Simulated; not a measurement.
# How the conductance of Ag/AlN/Ag changes with thickness

Wanted: T(E), the conductance and its decay constant for Ag/AlN/Ag. Both electrodes are Ag fcc(001); the barrier is AlN rock salt(001) (non-polar). In the first transport cell, after relaxation, the nearest pair of electrode and barrier is Ag–N at 2.61 Å, along the normal, at the lower face and Ag–N at 2.61 Å, along the normal, at the upper one. All share a net of side 2.878 Å, which strains the lower electrode by -1.9 % and the barrier by +0.0 %, against typed lattice constants near PBE's. The first steps treat the bulk electrodes alone.

Program: an electronic-structure code. Level of theory: PBE DFT, plane waves, PAW files, in the first sound run; inputs show where later runs differ. Results are calculated unless marked as measured.

**1. Set-up**

The structure is tetragonal, space group I4/mmm (No. 139). Conventional cell: a = 2.878 Å, b = 2.878 Å, c = 4.206 Å, α = 90.00°, β = 90.00°, γ = 90.00°. Ag has 12 Ag at 2.88 to 2.93 Å nearest.

**2. Layer spacing of the electrode**

The electrode is held to the junction's net and relaxed along the normal; its spacing is used for the ideal lead layers.

Input file input.yaml:

```yaml
crystal:
  lattice:
    - [2.878, 0.0, 0.0]
    - [0.0, 2.878, 0.0]
    - [0.0, 0.0, 4.2059253572]
  atoms:
    - { symbol: Ag, position: [0.0, 0.0, 0.0] }
    - { symbol: Ag, position: [0.5, 0.5, 0.5] }
kpoints:
  mp_grid: { grid: [12, 12, 7] }
scf:
  occupations: { method: fermi_dirac, width: 0.1 }
  max_iter: 150
hamiltonian:
  xc: pbe
relax:
  f_tol: 0.01
  max_steps: 40
  cell: { fix: [a, b, angles] }
```

Launch:

```sh
> dft run input.yaml --threads 4 --pin off --max-ram 10240MiB --backend cpu --events-out ev --progress --plain --runs-dir out
```

Numbers of over 12 decimals in the logs are rounded to 6 here.

The log of the run:

```text
Engine: dft, aarch64-unknown-linux-gnu
Pseudopotentials: kind: paw
Pseudopotential: Ag, paw, valence charge 19, recommended cutoff 420 eV (normal), Ag.paw
Functional definition: PBE
  parameter kappa = 0.804
  parameter beta = 0.066725
  exchange = pbe_x(kappa = kappa, mu = beta*pi^2/3)
  correlation = pbe_c(beta = beta)
Crystal: 2 atoms, lattice volume = 34.837 Å³
Basis set: ecut = 420 eV, 675 PW (Γ), exchange–correlation on 40×40×60 points (8 copies of the dense FFT grid, shifted against one another)
Bands: 23, of which v1, the nominal top of the filled ones, is band 19 counted from 1 (18 counted from 0)
Symmetry: 32 space group operations
Space group: I4/mmm (ITA 139), of the structure as read, at distance tolerance 3.3e-5 Å
k-points: 112 of 1008
Non-local potential: Ag, projectors of the file, l = 0: 3, l = 1: 2, l = 2: 2, l = 3: 1
PAW form: soft (Blöchl's): semilocal exchange-correlation on the pseudo side does not see the compensation charge
PAW one-centre angular grid: Ag, 590 points (default); XC on 64 Gauss nodes
Initial density: superposition of atomic densities (neutral atoms: chi_scale 0, normalization atom), corrected by the library's trained network
Initial wavefunctions: pseudopotential atomic-orbital guess
Functional: x = pbe(κ = 0.804, μ = 0.219515), c = pbe(β = 0.066725)
SCF iter   1: F=—  HF=-15181.103826 eV  |F-HF|=—  |Δ(HF+E_count)|=         —  Δρ=8.32e-4  dr2=4.43e-5  ethr=1.77e-3  ⟨swp⟩=4.6  Hψ=9397  notcnv=0
preconditioner: auto → Kerker (q_TF=auto, 2.768 Å⁻¹)  [metal: Δε(μ)=0.100 eV  Ē_g=11.102 eV  σ=0.100 eV  W_gap=0.25  n_scr=14 (ndim 8)  ℏωp=29.5 eV  f_vac=0.000  D(μ)=0.54/eV (n_scr^D=2)]
SCF iter   2: F=—  HF=-15181.104598 eV  |F-HF|=—  |Δ(HF+E_count)|=   7.72e-4  Δρ=4.79e-4  dr2=1.76e-5  ethr=1.17e-7  ⟨swp⟩=2.9  Hψ=6426  notcnv=0
SCF iter   3: F=—  HF=-15181.104676 eV  |F-HF|=—  |Δ(HF+E_count)|=   7.73e-5  Δρ=4.30e-5  dr2=4.00e-7  ethr=4.64e-8  ⟨swp⟩=2.0  Hψ=3824  notcnv=0
iter 4 did not close the SCF: its close was put off for the readings that it lacked (scf_convergence_deferred on its scf_iter line)
SCF iter   4: F=-15181.104676 eV  HF=-15181.104676 eV  |F-HF|=6.74e-8  |Δ(HF+E_count)|=   9.66e-8  Δρ=2.05e-5  dr2=7.57e-8  ethr=1.05e-9  ⟨swp⟩=2.6  Hψ=4482  notcnv=0
iter 5 did not close the SCF: its close was put off for the readings that it lacked (scf_convergence_deferred on its scf_iter line)
SCF iter   5: F=-15181.104676 eV  HF=-15181.104676 eV  |F-HF|=1.66e-9  |Δ(HF+E_count)|=   7.25e-8  Δρ=4.72e-6  dr2=6.67e-9  ethr=1.99e-10  ⟨swp⟩=2.3  Hψ=4016  notcnv=0
SCF iter   6: F=-15181.104676 eV  HF=-15181.104676 eV  |F-HF|=1.42e-10  |Δ(HF+E_count)|=  2.42e-10  Δρ=1.02e-6  dr2=2.40e-10  ethr=1.75e-11  ⟨swp⟩=1.6  Hψ=7438  notcnv=0
SCF 1 converged in 6 iterations: F = -15181.104676 eV  dr2 = 2.40e-10
  greatest PAW one-centre occupation: 1.000 electrons in one spin orbital (limit 2), on the Ag atom at site 1 (counted from 0), in its partial waves of l = 0
relax step   1: F+E_penalty+E_count = -15181.10467567 eV  Δ(F+E_penalty+E_count) = +0.000e0 eV  max|allowed force component| = 3.155e-30 eV/Å  Δτ_max = 0.0000 Å  P = +2.444 GPa  Ω = 34.837 Å³  fix = [a, b, alpha, beta, gamma]  reactions: a +3.113, b +3.113 GPa  (6 SCF iters, dr2 threshold 1.00e-7 eV, accepted)
Crystal: 2 atoms, lattice volume = 35.204 Å³
Initial density: handed on by an earlier stage of this run
Initial wavefunctions: those handed on with the density
iter 1 solved again at ethr=1.01e-6 eV; its pass at ethr=3.10e-3 eV (dr2=3.83e-4 eV) is discarded
SCF iter   1: F=—  HF=-15181.105602 eV  |F-HF|=—  |Δ(HF+E_count)|=         —  Δρ=1.05e-3  dr2=4.16e-4  ethr=1.01e-6  ⟨swp⟩=2.0  Hψ=13461  notcnv=0
preconditioner: auto → Kerker (q_TF=auto, 2.763 Å⁻¹)  [metal: Δε(μ)=0.048 eV  Ē_g=11.025 eV  σ=0.100 eV  W_gap=0.12  n_scr=14 (ndim 8)  ℏωp=29.4 eV  f_vac=0.000  D(μ)=0.57/eV (n_scr^D=2)]
SCF iter   2: F=—  HF=-15181.105504 eV  |F-HF|=—  |Δ(HF+E_count)|=   9.73e-5  Δρ=4.42e-4  dr2=6.17e-5  ethr=1.01e-6  ⟨swp⟩=2.7  Hψ=3984  notcnv=0
SCF iter   3: F=—  HF=-15181.105514 eV  |F-HF|=—  |Δ(HF+E_count)|=   9.76e-6  Δρ=1.84e-4  dr2=8.33e-6  ethr=1.62e-7  ⟨swp⟩=1.7  Hψ=3146  notcnv=0
SCF iter   4: F=-15181.105514 eV  HF=-15181.105514 eV  |F-HF|=7.01e-8  |Δ(HF+E_count)|=   2.14e-7  Δρ=3.00e-5  dr2=1.76e-7  ethr=5.26e-10  ⟨swp⟩=2.7  Hψ=10310  notcnv=0
SCF 2 converged in 4 iterations: F = -15181.105514 eV  dr2 = 1.76e-7
relax step   2: F+E_penalty+E_count = -15181.10551423 eV  Δ(F+E_penalty+E_count) = -8.386e-4 eV  max|allowed force component| = 4.092e-30 eV/Å  Δτ_max = 0.0000 Å  P = +1.411 GPa  Ω = 35.204 Å³  energy of the carried Pulay correction = -1.516e-4 eV  fix = [a, b, alpha, beta, gamma]  reactions: a +2.227, b +2.227 GPa  (4 SCF iters, dr2 threshold 2.00e-7 eV, accepted)
Crystal: 2 atoms, lattice volume = 35.144 Å³
iter 1 solved again at ethr=3.90e-8 eV; its pass at ethr=3.10e-3 eV (dr2=1.48e-5 eV) is discarded
SCF iter   1: F=—  HF=-15181.105553 eV  |F-HF|=—  |Δ(HF+E_count)|=         —  Δρ=1.86e-4  dr2=1.22e-5  ethr=3.90e-8  ⟨swp⟩=2.1  Hψ=11993  notcnv=0
preconditioner: auto → Kerker (q_TF=auto, 2.764 Å⁻¹)  [metal: Δε(μ)=0.062 eV  Ē_g=11.030 eV  σ=0.100 eV  W_gap=0.15  n_scr=14 (ndim 8)  ℏωp=29.4 eV  f_vac=0.000  D(μ)=0.57/eV (n_scr^D=2)]
SCF iter   2: F=—  HF=-15181.105583 eV  |F-HF|=—  |Δ(HF+E_count)|=   2.98e-5  Δρ=7.05e-5  dr2=1.44e-6  ethr=3.20e-8  ⟨swp⟩=2.6  Hψ=4125  notcnv=0
SCF iter   3: F=—  HF=-15181.105583 eV  |F-HF|=—  |Δ(HF+E_count)|=   3.72e-7  Δρ=2.82e-5  dr2=1.78e-7  ethr=3.79e-9  ⟨swp⟩=2.1  Hψ=3232  notcnv=0
SCF iter   4: F=-15181.105583 eV  HF=-15181.105583 eV  |F-HF|=1.76e-10  |Δ(HF+E_count)|=   6.06e-9  Δρ=5.61e-6  dr2=5.11e-9  ethr=3.17e-10  ⟨swp⟩=3.9  Hψ=7836  notcnv=0
SCF 3 converged in 4 iterations: F = -15181.105583 eV  dr2 = 5.11e-9
relax step   3: F+E_penalty+E_count = -15181.10558272 eV  Δ(F+E_penalty+E_count) = -6.849e-5 eV  max|allowed force component| = 7.494e-30 eV/Å  Δτ_max = 0.0000 Å  P = +1.577 GPa  Ω = 35.144 Å³  energy of the carried Pulay correction = -1.266e-4 eV  fix = [a, b, alpha, beta, gamma]  reactions: a +2.370, b +2.370 GPa  (4 SCF iters, dr2 threshold 1.21e-7 eV, accepted)
Initial wavefunctions: pseudopotential atomic-orbital guess (no wavefunctions were taken with the density)
iter 1 solved again at ethr=4.32e-10 eV; its pass at ethr=3.10e-3 eV (dr2=1.64e-7 eV) is discarded
SCF iter   1: F=—  HF=-15181.105676 eV  |F-HF|=—  |Δ(HF+E_count)|=         —  Δρ=3.11e-5  dr2=5.15e-8  ethr=4.32e-10  ⟨swp⟩=4.0  Hψ=18444  notcnv=0
preconditioner: auto → Kerker (q_TF=auto, 2.764 Å⁻¹)  [metal: Δε(μ)=0.062 eV  Ē_g=11.031 eV  σ=0.100 eV  W_gap=0.15  n_scr=14 (ndim 8)  ℏωp=29.4 eV  f_vac=0.000  D(μ)=0.57/eV (n_scr^D=2)]
SCF iter   2: F=—  HF=-15181.105709 eV  |F-HF|=—  |Δ(HF+E_count)|=   3.31e-5  Δρ=1.64e-5  dr2=1.53e-8  ethr=1.36e-10  ⟨swp⟩=2.6  Hψ=4763  notcnv=0
SCF iter   3: F=—  HF=-15181.105709 eV  |F-HF|=—  |Δ(HF+E_count)|=   4.22e-8  Δρ=2.68e-6  dr2=4.79e-10  ethr=4.03e-11  ⟨swp⟩=2.3  Hψ=4121  notcnv=0
SCF iter   4: F=—  HF=-15181.105709 eV  |F-HF|=—  |Δ(HF+E_count)|=  8.33e-10  Δρ=4.63e-7  dr2=4.65e-11  ethr=1.26e-12  ⟨swp⟩=2.3  Hψ=4186  notcnv=0
SCF iter   5: F=-15181.105709 eV  HF=-15181.105709 eV  |F-HF|=0.00e0  |Δ(HF+E_count)|=  2.55e-11  Δρ=8.74e-8  dr2=1.45e-12  ethr=1.00e-12  ⟨swp⟩=5.0  Hψ=10535  notcnv=0
SCF 4 converged in 5 iterations: F = -15181.105709 eV  dr2 = 1.45e-12
relax step   4: F+E_penalty+E_count = -15181.10570892 eV  Δ(F+E_penalty+E_count) = -1.262e-4 eV  max|allowed force component| = 6.976e-30 eV/Å  Δτ_max = 0.0000 Å  P = +1.574 GPa  Ω = 35.144 Å³  fix = [a, b, alpha, beta, gamma]  reactions: a +2.368, b +2.368 GPa  stress off target by 1.43e-2 GPa on what of the cell is left free  SCF on the basis re-selected at this cell (its energy is not comparable with the rows above)  (5 SCF iters)
basis re-selected at this cell: Δ(F+E_penalty+E_count) = -1.262e-4 eV, ΔP = -0.004 GPa vs the last step (what re-selecting the basis moved, of the pressure what is left beyond the Pulay correction that the steps carried, after the strain that the cell walked since its last selection, with what the two solves' SCF thresholds leave and, on support functions, any second-order correction that the steps lacked; it is no m [...]
SCF converged after 5 iterations
Free energy (F): -15181.105709 eV
Harris-Foulkes:  -15181.105709 eV  (|F-HF|=0.00e0)
Internal energy: -15181.086806 eV  (E = F + TS)
E sigma→0 (E₀):  -15181.096257 eV
Entropy (-TS):   -0.018903 eV (-9.452 meV/atom)
Fermi energy:    16.689012 eV
--- Per-component energies (eV) ---
  E_band       = -490.382944
  E_kinetic    = 1054.366157
  E_local      = -4481.657080  (includes V_loc(G=0)·N_el)
  E_nonlocal   = 159.974076
  E_hartree    = 2034.788398
  E_xc         = -369.692285
  E_vxc        = -469.737694  (∫ρ·V_xc dr)
  E_paw        = -7803.952847  (= ΣΔE_a)
  E_vpaw       = -822.905862  (= ΣTr[D̂ρ^β])
  E_aug_tail   = 0.000648  (compensation charges beyond the density's cutoff)
  E_ewald      = -5774.913872
  E_smearing   = -0.018903  (= −TS)
  E_closure    = 0.000000  (closes the sum)
  Σ components = -15181.105709   (vs F -15181.105709, Δ=0.00e0)
--- Forces (eV/Å), atoms counted from 1 ---
  atom   1  Ag    -0.00000000     0.00000000     0.00000000
  atom   2  Ag     0.00000000     0.00000000    -0.00000000
  max |Σ_I F_I| component: 1.40e-29 eV/Å
--- Stress (GPa, compression-positive) ---
        2.367693      -0.000000      -0.000000
       -0.000000       2.367693      -0.000000
       -0.000000      -0.000000      -0.014267
  P = ⅓ Tr σ = 1.5737 GPa (15.737 kbar)
--- Relaxed structure (3 steps of the walk, 3 accepted, 1 SCFs on fresh bases) ---
  F+E_penalty+E_count = -15181.10570892 eV   max|allowed force component| = 6.976e-30 eV/Å   (the final SCF, on the basis selected at the relaxed cell)
  cell:  # Å, volume = 35.1435 Å³
    - [2.878, 0, 0]
    - [0, 2.878, 0]
    - [0, 0, 4.242910]
  atoms:
    - { symbol: Ag, position: [0.0, 0.0, 0.0] }
    - { symbol: Ag, position: [0.5, 0.5, 0.5] }
```

Wall time 3.3 s (4 threads of Arm Neoverse V2, shared host); peak memory 0.37 GiB; 11 s of CPU time.

Step by step:

| step | energy less that of the first step (eV) | largest force component (eV/Å) | pressure (GPa) | volume (Å³) |
| --- | --- | --- | --- | --- |
| 1 | 0.0000 | 0.0000 | 2.44 | 34.84 |
| 2 | -0.0008 | 0.0000 | 1.41 | 35.20 |
| 3 | -0.0009 | 0.0000 | 1.58 | 35.14 |
| 4* | -0.0010 | 0.0000 | 1.57 | 35.14 |

Relaxation steps marked * repeat the geometry before them on a plane-wave basis chosen anew for their cell, so energy and pressure can jump there.

The run keeps the 32 symmetry operations that it works with, so distortions that break them were not tested.

| conventional cell, symmetrised | before | after | change |
| --- | --- | --- | --- |
| a (Å) | 2.878 | 2.878 | +0.0 % |
| b (Å) | 2.878 | 2.878 | +0.0 % |
| c (Å) | 4.206 | 4.243 | +0.9 % |
| volume (Å³/atom) | 17.42 | 17.57 | +0.9 % |

Final coordinates:

```cif
data_structure
_symmetry_space_group_name_H-M 'P 1'
_symmetry_Int_Tables_number 1
_cell_length_a 2.8780
_cell_length_b 2.8780
_cell_length_c 4.2429
_cell_angle_alpha 90.000
_cell_angle_beta 90.000
_cell_angle_gamma 90.000
_cell_volume 35.14
loop_
_atom_site_label
_atom_site_type_symbol
_atom_site_fract_x
_atom_site_fract_y
_atom_site_fract_z
_atom_site_occupancy
Ag1 Ag 0.00000 0.00000 0.00000 1
Ag2 Ag 0.50000 0.50000 0.50000 1
```

This step gave:

| Property | Result |
| --- | --- |
| free energy | -15181.1057 eV |
| Fermi energy | 16.69 eV |
| pressure | 1.574 GPa |

The cell grew by 0.9 % in volume.

(Continued in part 2 of 6.)

[Logs are printed without paths, hosts, clocks, repeated set-up lines and the standing remarks that a program may print on its own settings, such as how far it seeks lower states.]

[Hosts, paths, dates, database ids (printed as entryN), source tags and the programs' standing remarks are cut or masked in the printed files.]
